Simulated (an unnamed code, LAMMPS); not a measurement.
# A ladder of settings on liquid Al at 1100 K (121 atoms), part 2 of 2

One fixed geometry of liquid Al at 1100 K (121 atoms) is solved on a ladder of settings. A setting counts as converged where the r.m.s. difference of forces stays under 1 % of the r.m.s. force.

unnamed code; Kohn-Sham DFT, PBE, PAW (set soft_2), plane waves.

The cell: 121 Al. The starting topology of bonds comes from the classical model.

So far. Step 4 (Cutoff 300 eV): Forces differ from the reference by 12 meV/Å r.m.s., 1.5 % of their size, over a tolerance of 1 %; the energy by +29 meV/atom and the pressure by +0.24 GPa. The setting is coarser than the default on purpose. Step 5 (Norm-conserving potentials (544 eV)): Forces differ from the reference by 2.2 meV/Å r.m.s., 0.27 % of their size. It took 23 min and 9 cycles; the reference's time can't be set against it, since the two runs asked for unlike analyses.

## Step 6: Γ point alone

Dropping to Γ tests how far the cell itself samples the zone.

This step: Kohn-Sham DFT, PBE, PAW (set soft_2), plane waves (unnamed code).

Input file input.yaml:

```yaml
crystal:
  lattice:
    - [13.20599, 0.0, 0.0]
    - [0.0, 13.20599, 0.0]
    - [0.0, 0.0, 13.20599]
  atoms:
    [... the 121 atom lines of step 3 ...]
kpoints:
  mp_grid: { grid: [1, 1, 1] }
hamiltonian:
  xc: pbe
scf:
  occupations: { method: fermi_dirac, width: 0.1 }
output:
  forces: true
  stress: true
  populations: true
  dos:
    method: { smearing: { sigma: 0.1 } }
    de: 0.1
    projected: { site_lists: { Al: [Al] } }
  eigenvalues: true
```

Run with:

```bash
$ dft run input.yaml --threads 4 --pin off --max-ram 8192MiB --backend cpu --events-out ev --progress --plain --runs-dir out
```

Numbers of over 12 decimals in the logs are rounded to 6 here.

The log of the run:

```text
[...]
Crystal: 121 atoms, lattice volume = 2303.101 Å³
Basis set: ecut = 420 eV, 45025 PW (Γ), exchange–correlation on 180×180×180 points (8 copies of the dense FFT grid, shifted against one another)
Bands: 303, of which v1, the nominal top of the filled ones, is band 182 counted from 1 (181 counted from 0)
Symmetry: 1 space group operations
[...]
k-points: 1
[...]
SCF iter   1: F=—  HF=-65002.839142 eV  |F-HF|=—  |Δ(HF+E_count)|=         —  Δρ=2.92e-3  dr2=8.97e-1  ethr=1.77e-3  ⟨swp⟩=7.0  Hψ=1550  notcnv=0  defer=23
[...]
SCF iter   8: F=-65002.692972 eV  HF=-65002.692972 eV  |F-HF|=8.76e-9  |Δ(HF+E_count)|=   1.63e-7  Δρ=9.29e-7  dr2=5.24e-8  ethr=2.75e-11  ⟨swp⟩=19.0  Hψ=1567  notcnv=0
SCF 1 converged in 8 iterations: F = -65002.692972 eV  dr2 = 5.24e-8
[...]
SCF converged after 8 iterations
Free energy (F): -65002.692972 eV
[...]
Internal energy: -65001.087283 eV  (E = F + TS)
E sigma→0 (E₀):  -65001.890127 eV
Entropy (-TS):   -1.605690 eV (-13.270 meV/atom)
Fermi energy:    6.435670 eV
[...]
--- Forces (eV/Å), atoms counted from 1 ---
  atom   1  Al    -0.38679159    -0.27129609     0.31256587
  atom   2  Al     0.68046866    -0.56928353     0.05060770
  atom   3  Al    -0.41766880    -0.63370327    -0.77475236
  atom   4  Al    -0.13456191     0.99248081    -0.55757639
  atom   5  Al    -0.58068865    -0.04375666    -0.60177594
  atom   6  Al     0.90512487     0.29241004    -0.45805930
  atom   7  Al     0.49646788     0.39558251     0.94226974
  atom   8  Al     0.94904831    -0.72412820    -0.19683320
  atom   9  Al    -0.66302110    -0.28714134     0.07731732
  atom  10  Al    -0.57283999     0.58344038    -0.66446463
  atom  11  Al    -0.38576110    -0.85619143    -0.37776281
  atom  12  Al     0.42056582    -0.87214547     0.16818289
  atom  13  Al    -0.31061795    -0.04676235    -0.59718397
  atom  14  Al     0.27825223    -0.24583759     0.30315517
[...]
atom 120  Al    -0.48450785     0.81785083    -0.98540129
  atom 121  Al     0.23743960    -2.01843597     0.54033831
  max |Σ_I F_I| component: 9.24e-6 eV/Å
--- Stress (GPa, compression-positive) ---
        1.770317       0.036614       0.169389
        0.036614       1.822859       0.226055
        0.169389       0.226055       1.226071
  P = ⅓ Tr σ = 1.6064 GPa (16.064 kbar)
--- Band table (eV) ---
[...]
--- Löwdin populations: 121 sites ---
  site symbol       q [e]
     0     Al      2.9795
     1     Al      2.9225
     2     Al      2.9652
[...]
120     Al      2.9427
  spilling = 0.012635 (of n_electrons = 363.000000)
```

Elapsed: 28 s, on 4 threads of Arm Neoverse V1, shared host; peak memory 2.3 GiB.

Forces differ from the reference by 106 meV/Å r.m.s., 13 % of their size, far over a tolerance of 1 %; the energy by -23 meV/atom and the pressure by -0.20 GPa. The setting is coarser than the default on purpose.

## Step 7: Support functions low

The cell is solved in localised support functions. The level low gives here a grid of 54×54×54 points and a radius of 4.00 Å.

This step: Kohn-Sham DFT, PBE, PAW (set soft_2), localised support functions (low) (unnamed code).

input.yaml, the sections that differ from step 6:

```yaml
kpoints:
  mp_grid: { grid: [2, 2, 2] }
scf:
  occupations: { method: fermi_dirac, width: 0.1 }
  eigensolver: { kind: { support_functions: { accuracy: low } } }
  max_iter: 150
output:
  forces: true
  stress: true
# crystal, hamiltonian: as in step 6
```

The log of the run:

```text
Warning: scf.eigensolver.kind.support_functions: disabling space-group detection — the functions' gradient is summed over unrotated k-points, so no spatial operation reduces the k-mesh or symmetrises the density; time reversal is kept, so that k and −k are solved as one point where they differ and the mesh holds both, and exact exchange and, on two spinor components, a DFT+U term hold to it where the run has them: [...]
settings of this run that can trade accuracy for cost: scf.eigensolver.kind.support_functions; scf.eigensolver.kind.support_functions.accuracy: low [...]
[...]
Crystal: 121 atoms, lattice volume = 2303.101 Å³
Basis set: ecut = 420 eV, 45025 PW (Γ), exchange–correlation on 180×180×180 points (8 copies of the dense FFT grid, shifted against one another)
Bands: 218, of which v1, the nominal top of the filled ones, is band 182 counted from 1 (181 counted from 0)
Symmetry: 1 space group operations
k-points: 8
[...]
Eigensolver: Support functions (low, 54×54×54 points, laid for a spacing of at most 0.257060 Å, radius 4.000987 Å, 1 species' potentials softened for the grid, 1 wholly corrected for its errors in the mean over positions, 1 with the egg-box correction, energy correction by stochastic trace)
[...]
SCF iter   1: F=—  HF=-64956.537069 eV  |F-HF|=—  |Δ(HF+E_count)|=         —  Δρ=1.98e-2  dr2=2.94e1  ethr=1.00e-1
[...]
SCF iter   8: F=—  HF=-64999.950142 eV  |F-HF|=—  |Δ(HF+E_count)|=   4.12e-3  Δρ=4.52e-6  dr2=9.59e-7  ethr=4.96e-9  κ⁻¹=5.3e-8(r=6)
SCF iter   9: F=-64999.953134 eV  HF=-64999.953134 eV  |F-HF|=1.41e-7  |Δ(HF+E_count)|=   2.99e-3  Δρ=3.20e-6  dr2=6.12e-7  ethr=2.64e-10
SCF 1 converged in 9 iterations: F = -64999.992719 eV  dr2 = 6.12e-7
[...]
SCF converged after 9 iterations
Stability not checked: this state was not tested for a lower state beside it, because the mixer in use, unlike msr1, does not test its closes by its own steps (another_mixer; see scf.mixing.algorithm and scf.lower_state_search)
Free energy (F): -64999.992719 eV
[...]
Internal energy: -64998.136210 eV  (E = F + TS)
E sigma→0 (E₀):  -64999.064465 eV
Entropy (-TS):   -1.856509 eV (-15.343 meV/atom)
Fermi energy:    6.380201 eV
[...]
Σ components = -64999.992719   (vs F -64999.992719, Δ=0.00e0)
--- Forces (eV/Å), atoms counted from 1 ---
  atom   1  Al    -0.48067091    -0.25543530     0.33215172
  atom   2  Al     0.71670964    -0.52036459     0.08408560
  atom   3  Al    -0.47170083    -0.49519728    -0.79991505
  atom   4  Al    -0.07807316     0.89290708    -0.41842412
[...]
atom 121  Al     0.20376129    -1.83771369     0.52770558
  max |Σ_I F_I| component: 2.40e-3 eV/Å
--- Stress (GPa, compression-positive) ---
        1.591005       0.226414       0.188902
        0.226414       2.212692       0.182731
        0.188902       0.182731       1.607050
  P = ⅓ Tr σ = 1.8036 GPa (18.036 kbar)
--- Band table (eV; the first three rows and the last of 8) ---
[...]
guard bands above this table: 4 of the run's 218 bands (output.publish_guard_bands: true publishes all)
[...]
```

Run time: 76 s. Hardware: 4 threads; peak memory 2.3 GiB.

The program notes that the band table was not solved further than the SCF left it and it switched symmetry off.

Keys that differ from the reference: support_functions.accuracy = "low" and scf.max_iter = 150.

Forces differ from the reference by 0.35 meV/Å r.m.s., 0.044 % of their size, well within a tolerance of 1 %; the energy by -0.59 meV/atom.

## Step 8: Cost against change

Each row is set against the plane-wave reference (Kohn-Sham DFT, PBE, PAW (set soft_2), plane waves; r.m.s. force component 0.805 eV/Å). Energies are set beside the reference only for runs with its functional, potentials and electron count. The program adds a Pulay correction for the finite basis to its stress, so pressure follows the cutoff otherwise than in a code without one. Times are for 4 threads of Arm Neoverse V1, shared host. The reference's time includes the DOS and grids, which some other runs skip.

```csv
run,"Δ force, r.m.s. (meV/Å)",share of r.m.s. force (%),Δ energy (meV/atom),Δ pressure (GPa),cycles,time,host memory (GiB)
reference,-,-,-,-,8,5.3 min,6.3
cutoff 300 eV,11.9,1.47,29.5,0.241,8,3.1 min,5.8
norm-conserving potentials (544 eV),2.16,0.268,-,-0.0135,9,23 min,7.5
Γ point alone,106,13.1,-22.9,-0.198,8,28 s,2.3
support functions low,0.351,0.0436,-0.589,-8.0e-4,9,76 s,2.3
```

## Step 9: The reference in detail

The comparisons rest on this run, so its electronic structure is set out here.

Neighbours are counted within 3.62 Å (Al-Al).

Length of the force by element and coordination:

```csv
element,coordination,atoms,mean length of the force (eV/Å),spread,least,most
Al,all,121,1.17,0.759,0.148,4.51
Al,8,3,0.950,0.0317,0.912,0.989
Al,9,8,1.35,0.726,0.288,2.29
Al,10,31,1.40,0.843,0.148,4.05
Al,11,46,1.12,0.780,0.238,4.51
Al,12,25,0.952,0.570,0.193,2.71
Al,13,8,1.16,0.711,0.233,2.67
```

The mean of these charges, 0.038 e, is only the charge that the projection spills.

Löwdin charges by element and coordination (they lack the spilled electrons, 0.038 e an atom on average):

```csv
element,coordination,atoms,mean charge (e),spread,least,most
Al,all,121,0.0381,0.0504,-0.0867,0.159
Al,8,3,-0.0287,0.0421,-0.0867,0.0122
Al,9,8,0.0051,0.0418,-0.0734,0.0557
Al,10,31,0.0034,0.0432,-0.0678,0.109
Al,11,46,0.0474,0.0402,-0.0543,0.159
Al,12,25,0.0694,0.0405,-0.0026,0.156
Al,13,8,0.0788,0.0412,0.0079,0.144
```

Density of states as counts of states in windows of 0.5 eV (from the Fermi level), total and the larger projections:

```csv
from (eV),to (eV),total,Al p,Al s
-11,-10.5,0.0,0.0,0.0
-10.5,-10,2.9,0.7,2.2
-10,-9.5,6.1,2.5,3.6
-9.5,-9,9.7,4.9,4.8
-9,-8.5,8.2,4.6,3.6
-8.5,-8,12.7,7.4,5.2
-8,-7.5,12.6,7.6,4.9
-7.5,-7,12.3,7.6,4.6
-7,-6.5,15.8,9.9,5.8
-6.5,-6,16.6,10.5,6.0
-6,-5.5,16.7,10.7,5.9
-5.5,-5,16.4,10.4,5.9
-5,-4.5,20.8,13.6,7.1
-4.5,-4,20.2,13.7,6.4
-4,-3.5,19.2,13.6,5.4
-3.5,-3,23.7,17.1,6.4
-3,-2.5,22.1,16.5,5.4
-2.5,-2,24.2,17.8,6.1
-2,-1.5,26.1,18.8,6.9
-1.5,-1,25.7,18.4,6.7
-1,-0.5,23.7,16.8,6.2
-0.5,0,25.3,18.0,6.4
0,0.5,29.0,20.3,7.4
0.5,1,31.0,21.4,7.8
1,1.5,28.4,19.5,7.0
1.5,2,26.6,18.2,6.2
```

The levels nearest the highest filled one (over half full), pooled over k-points and spins:

```csv
level less the highest filled one (eV),occupation
-0.0245,1.13
-0.0236,1.12
-0.0199,1.10
-0.0144,1.08
-0.0125,1.07
0,1.00
0.0029,0.991
0.0047,0.981
0.009,0.96
0.0106,0.952
0.0126,0.942
0.0344,0.835
```

Valence density in the bc plane at fractional x = 0.348, with atoms of Al within 0.2 Å of it. It is the smooth field of the valence electrons, not physical close to the nuclei.

Ten even steps from '0' (0.02 e/Å³) to '9' (0.33 e/Å³), each cell a mean:
```
4335545543344445311355443445532245555
2113555531135445432465544455642246555
4345444432345445555555655555554444344
4554322233344445554444555554333322223
4443211111223444555333455554322222223
4443210001123443455322234555444332334
5443211001123577664332234553345543344
4322111111235688754333345542125543334
3221111122355445654433445553345544444
3221123345675212543333444444454455554
4222244446887434432222333444444566655
3222345445776544332222334444444455544
1112245556655433333222344445543222222
0112345555665554444433344555432110000
0124556656632246544444444554321000000
0134345666521246544455555555421000000
1234445555655555455676566765432100000
1234555444566655557897567765443211111
3334444455556655556887666544443344333
6665555663224655445555555543334678755
7876666763124543323334555554334699745
6666655565444322222234532355444577655
4555443344443222233444543455545555444
5555433445443223433555444555654455444
```
Columns run along b (13.2 Å), rows up along c (13.2 Å). Atoms in or near the plane, at fractional coordinates: Al at (0.83, 0.96), Al at (0.04, 0.93), Al at (0.48, 0.96), Al at (0.28, 0.16), Al at (0.26, 0.93), Al at (0.76, 0.68), Al at (0.33, 0.36), Al at (0.38, 0.60).

Electrostatic potential energy in the bc plane at fractional x = 0.348, with atoms of Al within 0.2 Å of it. With pseudopotentials it is smooth inside the atoms' cores, unlike the true potential.

Ten even steps from '0' (-11 eV) to '9' (10 eV), each cell a mean:
```
0101587410015873044117888887203303774
1540376214403785011037776787302104761
1112687411015887644577521267753357884
7667899865578876678887410158998899998
8888999999998520137898754578999999999
7667899999998400026899988775567899988
7667899999998642357899998611103788888
8888999999987545688877787403521688888
9999999999862010478764578620103788888
8999987667740341168866678876668886446
7899873002552001479988888888888875224
8999862001577667899999986446788876557
9999985334788889998899863003689998889
9998887777642358887788875225789999999
9975324786103105887778888777899999999
9851000476114305888877778877789999999
9862001577521147888763235765568999999
9986546788777777655652014676678999999
8888888864225786312465456888888888777
4776678720320477534678777788887765211
2665567621430488888898631247887663000
5776678863124799999997301005888876322
8888889988778999877787400026887788777
6557899876678986200157764577631136888
```
Columns run along b (13.2 Å; values clipped at the 3rd and 97th percentile), rows up along c (13.2 Å). Atoms in or near the plane, at fractional coordinates: Al at (0.83, 0.96), Al at (0.04, 0.93), Al at (0.48, 0.96), Al at (0.28, 0.16), Al at (0.26, 0.93), Al at (0.76, 0.68), Al at (0.33, 0.36), Al at (0.38, 0.60).

Löwdin charges run from -0.09 to +0.16 e, about a mean that is the spilled charge alone. Among metals such projection charges depend strongly on the orbitals used and are no measure of ionicity. Within 0.4 eV of the Fermi level the largest share is Al p (73 % of the projected weight).

## Step 10: Structure statistics

These statistics describe the geometry on which the runs were made.

Density 2.35 g/cm³, 19.03 Å³ an atom.

Pair distribution function in bins of 0.1 Å:

```csv
r (Å),total
2.05,0.00
2.15,0.05
2.25,0.05
2.35,0.50
2.45,1.00
2.55,1.39
2.65,2.03
2.75,2.78
2.85,2.41
2.95,2.27
3.05,1.67
3.15,1.46
3.25,0.92
3.35,1.01
3.45,1.10
3.55,0.48
3.65,0.73
3.75,0.62
3.85,0.42
3.95,0.67
4.05,0.64
4.15,0.74
4.25,0.74
4.35,0.69
4.45,0.85
4.55,1.15
4.65,0.96
4.75,1.04
4.85,1.12
4.95,1.23
5.05,1.19
5.15,1.12
5.25,1.07
5.35,1.22
5.45,1.32
5.55,1.10
5.65,1.18
5.75,1.00
5.85,0.98
5.95,0.93
6.05,1.02
6.15,0.83
6.25,0.81
6.35,0.93
```

Bonds by pair of elements; cutoffs follow the first minimum of g(r), held within bounds set by covalent radii, and pairs that aren't listed don't count as bonded:

```csv
pair A-B,cutoff (Å),bonds,mean length (Å),spread (Å),shortest (Å),B about A,A about B
Al-Al,3.62,658,2.98,0.312,2.17,10.9,10.9
```

How many atoms have how many bonded neighbours:

```csv
element,mean,8,9,10,11,12,13
Al,10.9,3,8,31,46,25,8
```

The first peak of g(r) lies near 2.8 Å. Counting bonds as in the table, 38 % of Al atoms have 11 bonded neighbours.

Local excerpt of 14 atoms (numbers count through the whole input) about Al46, which has 13 bonded neighbours where the commonest count for Al is 11; x, y, z are measured from there.

```csv
atom,x,y,z,distance (Å),bonds,Löwdin charge (e),Fx,Fy,Fz (eV/Å)
Al46,0.00,0.00,0.00,0.00,13,0.07,0.13,-1.61,-2.12
Al55,-0.49,2.10,0.94,2.35,9,-0.07,0.76,1.29,-0.64
Al82,0.34,-0.59,2.40,2.49,11,0.07,1.22,0.28,1.47
Al112,0.44,-2.78,0.35,2.84,11,0.06,1.04,0.73,0.07
Al16,-0.02,-0.11,-2.90,2.91,10,-0.03,-0.06,1.54,-0.93
Al89,2.82,-0.87,0.20,2.96,10,0.03,0.12,-1.85,-0.03
Al95,-1.20,-1.96,-1.87,2.96,11,0.01,0.28,-0.93,1.15
Al120,2.40,1.29,1.19,2.97,12,0.00,-0.62,0.74,-1.14
Al98,2.24,0.72,-1.94,3.05,11,0.01,-0.20,0.20,0.90
Al54,-3.39,0.04,0.04,3.39,11,0.05,3.81,2.40,0.32
Al6,-1.84,-1.81,2.25,3.43,10,-0.01,0.82,0.29,-0.40
Al94,-2.08,0.99,2.56,3.44,12,0.06,-0.78,-0.71,0.68
Al86,1.73,-1.96,-2.33,3.50,12,0.16,-0.73,-1.07,-0.02
Al84,1.02,3.06,-1.38,3.51,12,0.11,0.28,0.13,0.64
```

The column of bonds counts only the pairs Al-Al within 3.62 Å; other neighbours, such as metal atoms beside each other in a compound, aren't counted, and periodic images can show an atom twice.

## Step 11: Results

```json
{
  "free energy per atom": "-537.1894 eV/atom",
  "pressure": "1.804 GPa",
  "r.m.s. force component": "0.8048 eV/Å",
  "wall time of the 5 DFT runs": "33 min"
}
```

What this shows: No finished run tests a higher cutoff or a denser k-mesh on its own, so convergence there is open, and in a cell without a clear gap sampling can be the largest error. Of the numerical variants, support functions low (0.044 %) stays within 1 % of the reference; cutoff 300 eV (1.5 %) and Γ point alone (13 %) lie over 1 %. The change to norm-conserving potentials (544 eV) moves the forces by 2.2 meV/Å r.m.s. (0.27 %). Differences between support functions and plane waves include what basis error the plane-wave run still has.

177 levels are partly filled, by over 2 % (on the run's k-points), as in a metal. Counting bonds as in the table, 38 % of Al atoms have 11 bonded neighbours.

**Limits.** The force components of 0.80 eV/Å r.m.s. come partly from thermal motion and partly from the difference between the classical potential and DFT. The pressure of 1.8 GPa is that of one thermal frame, in which the classical model's bond lengths enter as well as the volume, without the kinetic term.

[Logs are printed without paths, hosts, clocks, repeated set-up lines and the standing remarks that a program may print on its own settings, such as how far it seeks lower states.]

[Hosts, paths, dates, database ids (printed as entryN), source tags and the programs' standing remarks are cut or masked in the printed files.]
